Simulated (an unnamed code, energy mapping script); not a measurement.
# GdSe in the rock-salt structure: exchange couplings from total energies, part 2 of 2

Wanted: the magnetic order of GdSe in the rock-salt structure, its couplings and an estimate of its ordering temperature, by LDA+U (7.2 eV).

LDA with U = 7.2 eV on Gd f, atomic projectors, cutoff 650 eV, atomic projectors; plane waves, collinear spin, no spin–orbit coupling.

So far. Step 9 (Order 7: parallel, cell D of 6 atoms): The run ends ferromagnetic. For each magnetic atom its energy differs from the parallel run of the first cell by -1.07 meV, an error that one common reference would have brought in. Step 10 (Order 8: uncompensated ++−, cell D of 6 atoms): The run ends ferrimagnetic, 8.03 meV a magnetic atom below the parallel order of its cell (energies taken at zero occupation width, not the printed F).

**11. Run 9 (parallel; cell E, 6 atoms)**

This run holds the same structure in another cell (b 5.846 → 4.134 Å, c 7.160 → 9.244 Å, α 114.1 → 102.9°, β 106.8 → 102.9°).

Input file input.yaml:

```yaml
crystal:
  lattice:
    - [0.0, 2.923153788, 2.923153788]
    - [0.0, 2.923153788, -2.923153788]
    - [-8.769461364, -2.923153788, 0.0]
  atoms:
    - { symbol: Gd, position: [0.0, 0.0, 0.0], spin: 7.0 }
    - { symbol: Gd, position: [0.333333333, 0.333333333, 0.666666667], spin: 7.0 }
    - { symbol: Gd, position: [0.666666667, 0.666666667, 0.333333333], spin: 7.0 }
    - { symbol: Se, position: [0.833333333, 0.833333333, 0.666666667] }
    - { symbol: Se, position: [0.166666667, 0.166666667, 0.333333333] }
    - { symbol: Se, position: [0.5, 0.5, 0.0] }
magnetization:
  spin_polarized: true
kpoints:
  mp_grid: { grid: [9, 9, 9] }
hamiltonian:
  xc: lda
  hubbard:
    sites:
      - { species: Gd, l: f, u_eff: 7.2 }
      - { site: 0, l: f, u_eff: 7.2, starting_ns: [{ spin: up, occupation_matrix: gd1_major }, { spin: down, occupation_matrix: gd1_minor }] }
      - { site: 1, l: f, u_eff: 7.2, starting_ns: [{ spin: up, occupation_matrix: gd1_major }, { spin: down, occupation_matrix: gd1_minor }] }
      - { site: 2, l: f, u_eff: 7.2, starting_ns: [{ spin: up, occupation_matrix: gd1_major }, { spin: down, occupation_matrix: gd1_minor }] }
    projectors: atomic
    occupation_matrices:
      gd1_major:
        matrix:
          - [0.999, 0.0, 0.0, 0.0, 0.0, 0.0, 0.0]
          - [0.0, 0.999, 0.0, 0.0, 0.0, 0.0, 0.0]
          - [0.0, 0.0, 0.999, 0.0, 0.0, 0.0, 0.0]
          - [0.0, 0.0, 0.0, 0.999, 0.0, 0.0, 0.0]
          - [0.0, 0.0, 0.0, 0.0, 0.999, 0.0, 0.0]
          - [0.0, 0.0, 0.0, 0.0, 0.0, 0.999, 0.0]
          - [0.0, 0.0, 0.0, 0.0, 0.0, 0.0, 0.999]
      gd1_minor:
        matrix:
          - [0.007, 0.0, 0.0, 0.0, 0.0, 0.0, 0.0]
          - [0.0, 0.005, 0.0, 0.0, 0.0, -0.002, 0.0]
          - [0.0, 0.0, 0.005, 0.0, 0.0, 0.0, 0.002]
          - [0.0, 0.0, 0.0, 0.003, 0.0, 0.0, 0.0]
          - [0.0, 0.0, 0.0, 0.0, 0.001, 0.0, 0.0]
          - [0.0, -0.002, 0.0, 0.0, 0.0, 0.006, 0.0]
          - [0.0, 0.0, 0.002, 0.0, 0.0, 0.0, 0.006]
scf:
  occupations: { method: fermi_dirac, width: 0.05 }
output:
  eigenvalues: true
basis:
  ecutwfc: 650.0
```

The run is started by

```
> dft run input.yaml --threads 4 --pin off --max-ram 8192MiB --backend cpu --events-out ev --progress --plain --runs-dir out
```

It took 83 s on 4 threads of Arm Neoverse V2, shared host; peak memory 3.9 GiB.

The run ends ferromagnetic. For each magnetic atom its energy differs from the parallel run of the first cell by -1.47 meV, an error that one common reference would have brought in.

**12. Run 10 (uncompensated ++−; cell E, 6 atoms)**

This order reverses 5.33 of the 12 neighbours at 4.13 Å, 1.33 of the 6 neighbours at 5.85 Å and 16 of the 24 neighbours at 7.16 Å, counted for an average magnetic atom.

Changes to input.yaml since step 11:

```diff
@@ -8,3 +8,3 @@
     - { symbol: Gd, position: [0.333333333, 0.333333333, 0.666666667], spin: 7.0 }
-    - { symbol: Gd, position: [0.666666667, 0.666666667, 0.333333333], spin: 7.0 }
+    - { symbol: Gd, position: [0.666666667, 0.666666667, 0.333333333], spin: -7.0 }
     - { symbol: Se, position: [0.833333333, 0.833333333, 0.666666667] }
@@ -23,3 +23,3 @@
       - { site: 1, l: f, u_eff: 7.2, starting_ns: [{ spin: up, occupation_matrix: gd1_major }, { spin: down, occupation_matrix: gd1_minor }] }
-      - { site: 2, l: f, u_eff: 7.2, starting_ns: [{ spin: up, occupation_matrix: gd1_major }, { spin: down, occupation_matrix: gd1_minor }] }
+      - { site: 2, l: f, u_eff: 7.2, starting_ns: [{ spin: up, occupation_matrix: gd1_minor }, { spin: down, occupation_matrix: gd1_major }] }
     projectors: atomic
```

The job ended after 94 s (4 threads; peak memory 4 GiB; 6.1 min of CPU time).

The run ends ferrimagnetic, 3.88 meV a magnetic atom below the parallel order of its cell (energies taken at zero occupation width, not the printed F).

**13. The fit**

Each energy difference is a sum of couplings weighted by the pairs that the order reverses. A few near shells are fitted to the differences by least squares. Energies are those extrapolated to zero occupation width, not the free energies F.

The orders that converged (zero: parallel moments in the same cell):

```tsv
order	atoms	energy (meV a magnetic atom)	moments (μB)	moments kept as typed	opposed neighbours at 4.13, 5.85, 7.16 Å
parallel in cell A	4	0.00	7.09	yes	0, 0, 0
compensated +− in cell A	4	-1.74	7.09	yes	8, 0, 16
parallel in cell B	4	0.00	7.10	yes	0, 0, 0
compensated +− in cell B	4	-16.13	7.13	yes	6, 6, 12
parallel in cell C	6	0.00	7.10	yes	0, 0, 0
uncompensated ++− in cell C	6	-5.01	7.11	yes	4, 4, 12
parallel in cell D	6	0.00	7.09	yes	0, 0, 0
uncompensated ++− in cell D	6	-8.03	7.11 to 7.12	yes	6.67, 2.67, 8
parallel in cell E	6	0.00	7.09	yes	0, 0, 0
uncompensated ++− in cell E	6	-3.88	7.10	yes	5.33, 1.33, 16
```

Couplings from the energies, with E = −Σ J e·e over ordered pairs:

```tsv
pair	distance (Å)	neighbours	J (meV)
Gd–Gd	4.13	12	-0.439
Gd–Gd	5.85	6	-1.04
Gd–Gd	7.16	24	0.157
```

Adding the shell at 8.27 Å gives -0.47, -1.1, 0.15 and 0.11 meV.

Limits of this fit: it misses the energies by up to 3.1 meV, so no temperature is drawn; the parallel runs differ by 2.2 meV between cells, so mesh or basis is not converged.

**14. Results**

```json
{"lowest order tried": "compensated +− in cell B", "largest fitted value, Gd–Gd at 5.85 Å": "-1.04 meV"}
```

What this shows: Of the orders tried, GdSe in the rock-salt structure prefers the order “compensated +− in cell B” under LDA+U (7.2 eV), with 6 of 12 neighbours at 4.13 Å, 6 of 6 neighbours at 5.85 Å and 12 of 24 neighbours at 7.16 Å opposed. The largest fitted coupling is the Gd–Gd pair at 5.85 Å, antiferromagnetic at -1.0 meV, across a ligand at about 180°. The orders also reverse pairs at 8.27 Å, which are not fitted, so the fitted values hold their part too. With 5 differences for 3 couplings the fit misses by 3.1 meV at most, which is not small: farther shells, terms beyond the Heisenberg form or the mesh can cause that. In the fitted orders moments change by up to 0.47 % against the parallel run of the same cell, so their size stays put. Every order is gapless on its mesh at this level. In a metal exchange reaches farther, and a short model of fixed moments is less apt; where the compound is in fact an insulator, these couplings come from a wrongly metallic state. The fit is in doubt: the parallel runs differ by 2.2 meV between cells, so mesh or basis is not converged. The couplings are then rough, the small ones most of all. The cell was built from a prototype and relaxed; a distortion that needs a larger cell, or another structure that the compound may prefer, is not captured.

[Logs and program files are shortened in this print: banners, set-up blocks, solver, clock and traceback lines can be left out without a mark of their own.]

[Logs are printed without paths, hosts, clocks, repeated set-up lines and the standing remarks that a program may print on its own settings, such as how far it seeks lower states.]

[Hosts, paths, dates, database ids (printed as entryN), source tags and the programs' standing remarks are cut or masked in the printed files.]

[Where a cell is said to come from a database of computed structures, the database is the Materials Project.]
